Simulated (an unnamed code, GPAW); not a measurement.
**Cutoff, mesh and smearing for a 6-layer slab of Cr(110)**

Wanted: a convergence study on the slab a 6-layer slab of Cr(110).

Main program and level: GPAW 26.7.0 and the unnamed code; unnamed-code plane waves; slab in vacuum with a dipole correction, relaxation, in the first sound run; inputs show where later runs differ.

## (1) The starting structure

The cell holds 6 atoms: 6 Cr. Cell: a = 2.494 Å, b = 2.494 Å, c = 28.182 Å, α = 90.0°, β = 90.0°, γ = 70.5°. Vacuum lies along c.

## (2) Relaxing the atoms

The atoms are relaxed first, since the surface dipole, and with it the work function, follows the positions of the outer layers. The lowest 3 atoms are held at bulk positions and keep their forces.

Input file input.yaml:

```yaml
crystal:
  lattice:
    - [2.0364675298, -1.44, 0.0]
    - [2.0364675298, 1.44, 0.0]
    - [0.0, 0.0, 28.1823376491]
  atoms:
    - { symbol: Cr, position: [0.0, 0.0, 0.3193489522] }
    - { symbol: Cr, position: [0.5, 0.5, 0.3916093713] }
    - { symbol: Cr, position: [0.0, 0.0, 0.4638697904] }
    - { symbol: Cr, position: [0.5, 0.5, 0.5361302096] }
    - { symbol: Cr, position: [0.0, 0.0, 0.6083906287] }
    - { symbol: Cr, position: [0.5, 0.5, 0.6806510478] }
kpoints:
  mp_grid: { grid: [13, 13, 1] }
hamiltonian:
  xc: pbe
scf:
  occupations: { method: fermi_dirac, width: 0.1 }
efield:
  axis: 3
  dipole_correction: true
  ramp_width: 0.05
relax:
  f_tol: 0.02
  max_steps: 60
  constraints: [{ sites: [0, 1, 2] }]
output:
  write_potential: true
  write_density: true
  volumetric_format: npy
```

Run with:

```
$ dft run input.yaml --threads 4 --pin off --max-ram 8192MiB --backend cpu --events-out ev --progress --plain --runs-dir out
```

Numbers of over 12 decimals in the logs are rounded to 6 here.

What it wrote:

```text
Engine: dft, x86_64-unknown-linux-gnu
Pseudopotentials: kind: paw
Pseudopotential: Cr, paw, valence charge 14, recommended cutoff 420 eV (normal), Cr.paw
Functional definition: PBE
  parameter kappa = 0.804
  parameter beta = 0.066725
  exchange = pbe_x(kappa = kappa, mu = beta*pi^2/3)
  correlation = pbe_c(beta = beta)
Crystal: 6 atoms, lattice volume = 165.290 Å³
Basis set: ecut = 420 eV, 3221 PW (Γ), exchange–correlation on 36×36×384 points (8 copies of the dense FFT grid, shifted against one another)
Bands: 51, of which v1, the nominal top of the filled ones, is band 42 counted from 1 (41 counted from 0)
Symmetry: 4 space group operations
k-points: 49 of 169
Non-local potential: Cr, projectors of the file, l = 0: 3, l = 1: 2, l = 2: 3, l = 3: 1
PAW form: soft (Blöchl's): semilocal exchange-correlation on the pseudo side does not see the compensation charge
PAW one-centre angular grid: Cr, 590 points (default); XC on 64 Gauss nodes
Initial density: superposition of atomic densities (neutral atoms: chi_scale 0, normalization atom), corrected by the library's trained network
Initial wavefunctions: pseudopotential atomic-orbital guess
Functional: x = pbe(κ = 0.804, μ = 0.219515), c = pbe(β = 0.066725)
SCF iter   1: F=—  HF=-20264.064536 eV  |F-HF|=—  |Δ(HF+E_count)|=         —  Δρ=1.44e-2  dr2=4.28e0  ethr=1.77e-3  p=0.000 e·Å  D=4.07e-13 V/Å  ΔV_dip=-0.00 eV  dr2_dipole=3.65e-7  V_vac-E_F(+/−)=4.32/4.32 eV  ⟨swp⟩=7.8  Hψ=23510  notcnv=0  defer=11
efield: sawtooth ramp at fractional position 0.9750 (placed from the atoms, in the widest stretch of the axis that holds none; the zero of the levels goes with the place), width 0.0500; the density the first Hamiltonian is built on has a dipole p = 0.000 e·Å; the dipole correction subtracts the counter field D = 4.07e-13 V/Å, which shifts the + side's vacuum level by -0.00 eV against the − side's; the planar-averaged density in the ramp window peaks in size at 1.7e-5 e/Å³
automatic band count: the SCF goes on with 60 bands, as 51 were too few: the levels above may hold too much charge
preconditioner: auto → LDOS  [metal: Δε(μ)=0.020 eV  Ē_g=4.161 eV  σ=0.100 eV  W_gap=0.05  n_scr=20 (ndim 8)  ℏωp=17.3 eV  f_vac=0.517  D(μ)=5.62/eV (n_scr^D=22)  β→1.0]
SCF iter   2: F=—  HF=-20264.014480 eV  |F-HF|=—  |Δ(HF+E_count)|=   5.01e-2  Δρ=6.36e-3  dr2=3.54e-1  ethr=1.77e-3  p=0.000 e·Å  D=1.12e-4 V/Å  ΔV_dip=-0.00 eV  dr2_dipole=6.89e-6  V_vac-E_F(+/−)=4.79/4.79 eV  ⟨swp⟩=2.0  Hψ=3662  notcnv=0  defer=19
SCF iter   3: F=—  HF=-20264.008825 eV  |F-HF|=—  |Δ(HF+E_count)|=   5.65e-3  Δρ=3.49e-3  dr2=2.61e-2  ethr=4.21e-4  p=-0.000 e·Å  D=-7.06e-5 V/Å  ΔV_dip=0.00 eV  dr2_dipole=4.89e-6  V_vac-E_F(+/−)=4.79/4.79 eV  ⟨swp⟩=2.0  Hψ=3716  notcnv=0  defer=25
SCF iter   4: F=—  HF=-20264.006770 eV  |F-HF|=—  |Δ(HF+E_count)|=   2.06e-3  Δρ=3.85e-4  dr2=8.89e-4  ethr=3.11e-5  p=0.000 e·Å  D=1.63e-5 V/Å  ΔV_dip=-0.00 eV  dr2_dipole=1.20e-9  V_vac-E_F(+/−)=4.81/4.81 eV  ⟨swp⟩=1.7  Hψ=3531  notcnv=0  defer=25
SCF iter   5: F=—  HF=-20264.006864 eV  |F-HF|=—  |Δ(HF+E_count)|=   9.46e-5  Δρ=2.66e-4  dr2=2.92e-4  ethr=1.06e-6  p=-0.000 e·Å  D=-3.16e-5 V/Å  ΔV_dip=0.00 eV  dr2_dipole=6.77e-7  V_vac-E_F(+/−)=4.85/4.85 eV  ⟨swp⟩=2.3  Hψ=4149  notcnv=0  defer=20
SCF iter   6: F=—  HF=-20264.006850 eV  |F-HF|=—  |Δ(HF+E_count)|=   1.44e-5  Δρ=9.75e-5  dr2=1.86e-5  ethr=3.48e-7  p=0.000 e·Å  D=1.52e-5 V/Å  ΔV_dip=-0.00 eV  dr2_dipole=9.84e-7  V_vac-E_F(+/−)=4.87/4.87 eV  ⟨swp⟩=2.0  Hψ=3634  notcnv=0  defer=19
SCF iter   7: F=-20264.006851 eV  HF=-20264.006850 eV  |F-HF|=1.43e-6  |Δ(HF+E_count)|=   6.15e-8  Δρ=2.65e-5  dr2=1.42e-6  ethr=1.19e-8  p=-0.000 e·Å  D=-5.02e-6 V/Å  ΔV_dip=0.00 eV  dr2_dipole=5.72e-8  V_vac-E_F(+/−)=4.88/4.88 eV  ⟨swp⟩=12.5  Hψ=25399  notcnv=0
SCF 1 converged in 7 iterations: F = -20264.006851 eV  dr2 = 1.42e-6
  Residual-converged pass: ⟨swp⟩=1.0  Hψ=3137  notcnv=0  max |occ|·‖R‖ = 7.1e-9 eV (tolerance 1.0e-8 eV)  dr2=1.42e-6  dr2_onsite=1.37e-7  max |Δocc| = 4.8e-11
  greatest PAW one-centre occupation: 1.000 electrons in one spin orbital (limit 2), on the Cr atom at site 2 (counted from 0), in its partial waves of l = 0
relax step   1: F+E_penalty+E_count = -20264.00685111 eV  Δ(F+E_penalty+E_count) = +0.000e0 eV  max|allowed force component| = 7.338e-1 eV/Å  Δτ_max = 0.0000 Å  (7 SCF iters, dr2 threshold 1.00e-5 eV, accepted)
Bands: 60, of which v1, the nominal top of the filled ones, is band 42 counted from 1 (41 counted from 0)
Initial density: handed on by an earlier stage of this run
Initial wavefunctions: those handed on with the density
iter 1 solved again at ethr=2.89e-3 eV; its pass at ethr=3.10e-3 eV (dr2=2.43e0 eV) is discarded
SCF iter   1: F=—  HF=-20264.125844 eV  |F-HF|=—  |Δ(HF+E_count)|=         —  Δρ=1.86e-2  dr2=2.35e0  ethr=2.89e-3  p=-0.000 e·Å  D=-6.97e-6 V/Å  ΔV_dip=0.00 eV  dr2_dipole=4.36e-1  V_vac-E_F(+/−)=4.87/4.87 eV  ⟨swp⟩=1.0  Hψ=10627  notcnv=0  defer=19
efield: sawtooth ramp at fractional position 0.9750 (handed on by an earlier solve), width 0.0500; the density the first Hamiltonian is built on has a dipole p = -0.000 e·Å; the dipole correction subtracts the counter field D = -6.97e-6 V/Å, which shifts the + side's vacuum level by +0.00 eV against the − side's; the planar-averaged density in the ramp window peaks in size at 5.2e-6 e/Å³
preconditioner: auto → LDOS  [metal: Δε(μ)=0.003 eV  Ē_g=4.236 eV  σ=0.100 eV  W_gap=0.01  n_scr=20 (ndim 8)  ℏωp=17.3 eV  f_vac=0.520  D(μ)=6.14/eV (n_scr^D=22)  β→1.0]
SCF iter   2: F=—  HF=-20264.094037 eV  |F-HF|=—  |Δ(HF+E_count)|=   3.18e-2  Δρ=1.22e-2  dr2=2.96e-1  ethr=2.79e-3  p=0.000 e·Å  D=1.51e-4 V/Å  ΔV_dip=-0.00 eV  dr2_dipole=3.19e-4  V_vac-E_F(+/−)=4.88/4.89 eV  ⟨swp⟩=2.0  Hψ=3512  notcnv=0  defer=19
SCF iter   3: F=—  HF=-20264.070112 eV  |F-HF|=—  |Δ(HF+E_count)|=   2.39e-2  Δρ=8.01e-3  dr2=1.14e-1  ethr=3.52e-4  p=0.004 e·Å  D=4.87e-3 V/Å  ΔV_dip=-0.14 eV  dr2_dipole=3.70e-3  V_vac-E_F(+/−)=4.75/4.88 eV  ⟨swp⟩=2.3  Hψ=4984  notcnv=0  defer=23
SCF iter   4: F=—  HF=-20264.059246 eV  |F-HF|=—  |Δ(HF+E_count)|=   1.09e-2  Δρ=9.55e-4  dr2=5.53e-3  ethr=1.36e-4  p=0.003 e·Å  D=3.13e-3 V/Å  ΔV_dip=-0.09 eV  dr2_dipole=1.92e-3  V_vac-E_F(+/−)=4.80/4.88 eV  ⟨swp⟩=2.0  Hψ=4310  notcnv=0  defer=23
SCF iter   5: F=—  HF=-20264.058865 eV  |F-HF|=—  |Δ(HF+E_count)|=   3.81e-4  Δρ=2.66e-4  dr2=1.44e-3  ethr=6.59e-6  p=0.003 e·Å  D=2.81e-3 V/Å  ΔV_dip=-0.08 eV  dr2_dipole=7.37e-4  V_vac-E_F(+/−)=4.80/4.88 eV  ⟨swp⟩=2.0  Hψ=3925  notcnv=0  defer=25
[...]
preconditioner: auto → LDOS  [metal: Δε(μ)=0.002 eV  Ē_g=4.263 eV  σ=0.100 eV  W_gap=0.01  n_scr=20 (ndim 8)  ℏωp=17.3 eV  f_vac=0.522  D(μ)=5.89/eV (n_scr^D=22)  β→1.0]
SCF iter   2: F=—  HF=-20264.077641 eV  |F-HF|=—  |Δ(HF+E_count)|=   7.86e-3  Δρ=6.17e-3  dr2=9.12e-2  ethr=4.33e-4  p=0.004 e·Å  D=3.92e-3 V/Å  ΔV_dip=-0.11 eV  dr2_dipole=5.85e-4  V_vac-E_F(+/−)=4.77/4.88 eV  ⟨swp⟩=2.0  Hψ=3807  notcnv=0  defer=24
SCF iter   3: F=—  HF=-20264.071920 eV  |F-HF|=—  |Δ(HF+E_count)|=   5.72e-3  Δρ=3.34e-3  dr2=2.02e-2  ethr=1.09e-4  p=0.005 e·Å  D=5.33e-3 V/Å  ΔV_dip=-0.15 eV  dr2_dipole=1.12e-4  V_vac-E_F(+/−)=4.73/4.88 eV  ⟨swp⟩=2.0  Hψ=4622  notcnv=0  defer=24
SCF iter   4: F=—  HF=-20264.070307 eV  |F-HF|=—  |Δ(HF+E_count)|=   1.61e-3  Δρ=4.94e-4  dr2=1.24e-3  ethr=2.40e-5  p=0.004 e·Å  D=4.74e-3 V/Å  ΔV_dip=-0.13 eV  dr2_dipole=3.27e-4  V_vac-E_F(+/−)=4.75/4.88 eV  ⟨swp⟩=2.1  Hψ=3767  notcnv=0  defer=24
SCF iter   5: F=—  HF=-20264.070127 eV  |F-HF|=—  |Δ(HF+E_count)|=   1.80e-4  Δρ=1.61e-4  dr2=2.76e-4  ethr=1.48e-6  p=0.004 e·Å  D=4.77e-3 V/Å  ΔV_dip=-0.13 eV  dr2_dipole=1.17e-4  V_vac-E_F(+/−)=4.75/4.88 eV  ⟨swp⟩=2.0  Hψ=4054  notcnv=0  defer=25
SCF iter   6: F=—  HF=-20264.070145 eV  |F-HF|=—  |Δ(HF+E_count)|=   1.85e-5  Δρ=2.28e-4  dr2=1.28e-4  ethr=3.28e-7  p=0.004 e·Å  D=4.79e-3 V/Å  ΔV_dip=-0.13 eV  dr2_dipole=2.03e-5  V_vac-E_F(+/−)=4.75/4.88 eV  ⟨swp⟩=2.0  Hψ=3843  notcnv=0  defer=25
SCF iter   7: F=—  HF=-20264.070140 eV  |F-HF|=—  |Δ(HF+E_count)|=   5.99e-6  Δρ=8.73e-5  dr2=1.61e-5  ethr=1.53e-7  p=0.004 e·Å  D=4.82e-3 V/Å  ΔV_dip=-0.14 eV  dr2_dipole=1.30e-6  V_vac-E_F(+/−)=4.74/4.88 eV  ⟨swp⟩=2.0  Hψ=3855  notcnv=0  defer=25
SCF iter   8: F=-20264.070136 eV  HF=-20264.070137 eV  |F-HF|=9.48e-7  |Δ(HF+E_count)|=   2.31e-6  Δρ=1.77e-5  dr2=1.21e-6  ethr=8.76e-9  p=0.004 e·Å  D=4.85e-3 V/Å  ΔV_dip=-0.14 eV  dr2_dipole=2.80e-7  V_vac-E_F(+/−)=4.74/4.88 eV  ⟨swp⟩=12.3  Hψ=22417  notcnv=0
SCF 3 converged in 8 iterations: F = -20264.070136 eV  dr2 = 1.21e-6
relax step   3: F+E_penalty+E_count = -20264.07013625 eV  Δ(F+E_penalty+E_count) = -1.124e-2 eV  max|allowed force component| = 1.546e-2 eV/Å  Δτ_max = 0.0735 Å  (8 SCF iters, dr2 threshold 7.36e-6 eV, accepted)
iter 1 solved again at ethr=1.44e-9 eV; its pass at ethr=3.10e-3 eV (dr2=1.21e-6 eV) is discarded
SCF iter   1: F=—  HF=-20264.070202 eV  |F-HF|=—  |Δ(HF+E_count)|=         —  Δρ=1.78e-5  dr2=1.20e-6  ethr=1.44e-9  p=0.004 e·Å  D=4.85e-3 V/Å  ΔV_dip=-0.14 eV  dr2_dipole=2.79e-7  V_vac-E_F(+/−)=4.74/4.88 eV  ⟨swp⟩=1.6  Hψ=7247  notcnv=0  defer=25
efield: sawtooth ramp at fractional position 0.9750 (handed on by an earlier solve), width 0.0500; the density the first Hamiltonian is built on has a dipole p = 0.004 e·Å; the dipole correction subtracts the counter field D = 4.85e-3 V/Å, which shifts the + side's vacuum level by -0.14 eV against the − side's; the planar-averaged density in the ramp window peaks in size at 2.5e-6 e/Å³
preconditioner: auto → LDOS  [metal: Δε(μ)=0.005 eV  Ē_g=4.261 eV  σ=0.100 eV  W_gap=0.01  n_scr=20 (ndim 8)  ℏωp=17.3 eV  f_vac=0.522  D(μ)=5.74/eV (n_scr^D=22)  β→1.0]
SCF iter   2: F=—  HF=-20264.070138 eV  |F-HF|=—  |Δ(HF+E_count)|=   6.38e-5  Δρ=5.17e-5  dr2=5.07e-6  ethr=1.43e-9  p=0.004 e·Å  D=4.86e-3 V/Å  ΔV_dip=-0.14 eV  dr2_dipole=3.87e-7  V_vac-E_F(+/−)=4.74/4.88 eV  ⟨swp⟩=2.1  Hψ=5318  notcnv=0  defer=25
SCF iter   3: F=—  HF=-20264.070138 eV  |F-HF|=—  |Δ(HF+E_count)|=   5.82e-7  Δρ=1.09e-5  dr2=4.94e-7  ethr=1.43e-9  p=0.004 e·Å  D=4.86e-3 V/Å  ΔV_dip=-0.14 eV  dr2_dipole=1.33e-7  V_vac-E_F(+/−)=4.74/4.88 eV  ⟨swp⟩=2.4  Hψ=5076  notcnv=0  defer=25
SCF iter   4: F=-20264.070137 eV  HF=-20264.070138 eV  |F-HF|=2.01e-8  |Δ(HF+E_count)|=  9.28e-10  Δρ=3.37e-6  dr2=2.49e-8  ethr=1.19e-10  p=0.004 e·Å  D=4.86e-3 V/Å  ΔV_dip=-0.14 eV  dr2_dipole=5.75e-10  V_vac-E_F(+/−)=4.74/4.88 eV  ⟨swp⟩=9.5  Hψ=19748  notcnv=0
SCF 4 converged in 4 iterations: F = -20264.070137 eV  dr2 = 2.49e-8
relax step   4: F+E_penalty+E_count = -20264.07013749 eV  Δ(F+E_penalty+E_count) = -1.237e-6 eV  max|allowed force component| = 1.571e-2 eV/Å  Δτ_max = 0.0000 Å  (4 SCF iters, accepted)
NSCF: frozen V_eff on 49 k-points
the band table was solved once a step of the walk had ended and its energy, with any forces and stress, was formed, with the checks that follow a solve (13442 applications of the Hamiltonian). They found nothing against the state; the energy, forces and stress were not computed again (output.eigenvalues in the input reference)
WARN: The input density's exchange-correlation potential varies sharply where the density is thin. Do not read a vacuum level from v_tot or v_xc, or from such a field of the output density. On a cell that repeats whose density bears no net charge and no dipole along the vacuum's axis use v_es (v_loc + v_h of the components); under efield.dipole_correction with no amplitude use v_es + v_field, which holds any external [...]
SCF converged after 4 iterations
Free energy (F): -20264.070137 eV
Harris-Foulkes:  -20264.070138 eV  (|F-HF|=2.01e-8)
Internal energy: -20263.875895 eV  (E = F + TS)
E sigma→0 (E₀):  -20263.973016 eV
Entropy (-TS):   -0.194243 eV (-32.374 meV/atom)
Fermi energy:    5.481951 eV
Dipole field:    D = 0.004825 V/Å  (p = 0.004407 e·Å, saw-weighted, corrected)
Work function:   Φ+ = 4.7440 eV   Φ− = 4.8799 eV
Levels:          The Fermi level and band energies are counted from a zero that moves with the ramp; work functions are not
--- Per-component energies (eV) ---
  E_band       = -2030.987174
  E_kinetic    = 2054.546179
  E_local      = -178085.290491  (includes V_loc(G=0)·N_el)
  E_nonlocal   = 472.842210
  E_hartree    = 88015.672070
  E_xc         = -836.948198
  E_vxc        = -1067.503690  (∫ρ·V_xc dr)
  E_paw        = -7169.716699  (= ΣΔE_a)
  E_vpaw       = -1436.933063  (= ΣTr[D̂ρ^β])
  E_aug_tail   = 0.002173  (compensation charges beyond the density's cutoff)
  E_efield     = 0.000011  (sawtooth field / dipole correction)
  E_vefield    = 0.021477  (∫n·V_field dr)
  E_ewald      = 75285.016850
  E_smearing   = -0.194243  (= −TS)
  E_closure    = -0.000000  (closes the sum)
  Σ components = -20264.070137   (vs F -20264.070137, Δ=0.00e0)
--- Forces (eV/Å), atoms counted from 1 ---
  atom   1  Cr     0.00000000     0.00000000     0.72234161
  atom   2  Cr     0.00000000     0.00000000    -0.46794736
  atom   3  Cr     0.00000000     0.00000000    -0.24968849
  atom   4  Cr     0.00000000     0.00000000    -0.01570690
  atom   5  Cr     0.00000000     0.00000000     0.00042696
  atom   6  Cr     0.00000000     0.00000000     0.01060940
  max |Σ_I F_I| component: 3.52e-5 eV/Å
--- Band table (eV; the first three rows and the last of 49) ---
  k-point 0: bands = [... 38 lower, 4.6015, 4.6092, 4.6556, 4.9005, 5.0991, 5.7759, 5.8434, 6.2679, ... 14 higher]
  k-point 1: bands = [... 38 lower, 4.5616, 4.6590, 4.7383, 4.8393, 5.2677, 5.4317, 5.8516, 6.0161, ... 14 higher]
  k-point 2: bands = [... 38 lower, 4.3896, 4.4331, 4.7984, 5.0011, 5.1692, 5.2574, 5.6798, 6.1131, ... 14 higher]
  k-point 48: bands = [... 38 lower, 5.4150, 6.0890, 6.1462, 6.1670, 6.2382, 6.6090, 6.7798, 6.8874, ... 14 higher]
--- Relaxed structure (4 steps of the walk, 4 accepted, 0 SCFs on fresh bases) ---
  F+E_penalty+E_count = -20264.07013749 eV   max|allowed force component| = 1.571e-2 eV/Å
  atoms:
    - { symbol: Cr, position: [0.0, 0.0, 0.319349] }
    - { symbol: Cr, position: [0.5, 0.5, 0.3916093713] }
    - { symbol: Cr, position: [0.0, 0.0, 0.463870] }
    - { symbol: Cr, position: [0.5, 0.5, 0.534604] }
    - { symbol: Cr, position: [0.0, 0.0, 0.605988] }
    - { symbol: Cr, position: [0.5, 0.5, 0.673310] }
```

Wall time 25 s (4 threads of AMD EPYC 9R14 (Zen 4), shared host); peak memory 0.75 GiB; 98 s of CPU time.

This run has no spin polarisation, although Cr can carry a moment.

Step by step:

| step | energy less that of the first step (eV) | largest force component (eV/Å) |
| --- | --- | --- |
| 1 | 0.0000 | 0.7338 |
| 2 | -0.0520 | 0.3431 |
| 3 | -0.0633 | 0.0155 |
| 4 | -0.0633 | 0.0157 |

Forces are held to the 4 operations that the run works with; a distortion that breaks them can't arise in this run.

The atoms that moved most (Å):

| atom | dx | dy | dz | length |
| --- | --- | --- | --- | --- |
| Cr6 | 0.000 | 0.000 | -0.207 | 0.207 |
| Cr5 | 0.000 | 0.000 | -0.068 | 0.068 |
| Cr4 | 0.000 | 0.000 | -0.043 | 0.043 |

The relaxed structure:

```cif
data_structure
_symmetry_space_group_name_H-M 'P 1'
_symmetry_Int_Tables_number 1
_cell_length_a 2.4942
_cell_length_b 2.4942
_cell_length_c 28.1823
_cell_angle_alpha 90.000
_cell_angle_beta 90.000
_cell_angle_gamma 70.529
_cell_volume 165.29
loop_
_atom_site_label
_atom_site_type_symbol
_atom_site_fract_x
_atom_site_fract_y
_atom_site_fract_z
_atom_site_occupancy
Cr1 Cr 0.00000 0.00000 0.31935 1
Cr2 Cr 0.50000 0.50000 0.39161 1
Cr3 Cr 0.00000 0.00000 0.46387 1
Cr4 Cr 0.50000 0.50000 0.53460 1
Cr5 Cr 0.00000 0.00000 0.60599 1
Cr6 Cr 0.50000 0.50000 0.67331 1
```

This step gave:

```
free energy             : -20264.0701 eV
smearing term TS        : 0.1942 eV
symmetry operations     : 4
upper work function     : 4.744 eV
lower work function     : 4.880 eV
dipole along the normal : 0.004407 e·Å
dipole field            : 0.004825 V/Å
vacuum level above      : 10.23 eV
vacuum level below      : 10.36 eV
```

The electrostatic potential energy of an electron (with the applied field's), less the Fermi level, planar mean oscillates, so the rows of the table below give means over windows of 2.05 Å about each position, cut where the curve ends. Its maxima inside the range that stand out by 2 % of the span (Å: eV): 10.0: -1.98, 12.0: -2.02, 14.1: -2.43, 16.0: -2.57, 18.1: -3.59. Its minima: 9.0: -16.2, 11.0: -16.5, 13.1: -16.5, 15.1: -16.4, 17.0: -16.5, 18.9: -16.2.

The electrostatic potential energy of an electron (with the applied field's), less the Fermi level, planar mean by z; means over each step:

z (Å), electrostatic potential energy of an electron (with the applied field's), less the Fermi level, planar mean (eV) and a bar from the least value:
```
     1.02        4.9 ##############################
     3.07        4.9 ##############################
     5.12        4.9 ##############################
     7.17        3.2 ###########################
     9.22       -9.7 ##
    11.28       -9.9 #
    13.32      -10.0 #
    15.37      -10.0 #
    17.42      -10.6 
    19.47       -7.8 #####
    21.52        4.4 #############################
    23.57        4.7 ##############################
    25.62        4.7 ##############################
    27.67        4.8 ##############################
```

The valence density, planar mean oscillates, so the rows of the table below give means over windows of 2.05 Å about each position, cut where the curve ends. Its maxima inside the range that stand out by 2 % of the span (Å: e/Å³): 9.0: 2.59, 11.0: 2.60, 13.1: 2.61, 15.1: 2.57, 17.0: 2.57, 18.9: 2.60. Its minima: 10.0: 0.323, 12.0: 0.321, 14.1: 0.339, 16.0: 0.334, 18.1: 0.382.

Table of valence density, planar mean by z; means over each step:

| z (Å) | valence density, planar mean (e/Å³) |
| --- | --- |
| 3.07 | 0 |
| 5.12 | 4.0e-4 |
| 7.17 | 0.0485 |
| 9.22 | 1.16 |
| 11.28 | 1.17 |
| 13.32 | 1.18 |
| 15.37 | 1.17 |
| 17.42 | 1.21 |
| 19.47 | 1.04 |
| 21.52 | 0.00904 |
| 23.57 | 6.8e-5 |

The relaxation lowered the energy of the cell by 0.0633 eV.

(Part 1 of 3 ends here.)

[Logs are printed without paths, hosts, clocks, repeated set-up lines and the standing remarks that a program may print on its own settings, such as how far it seeks lower states.]

[Hosts, paths, dates, database ids (printed as entryN), source tags and the programs' standing remarks are cut or masked in the printed files.]
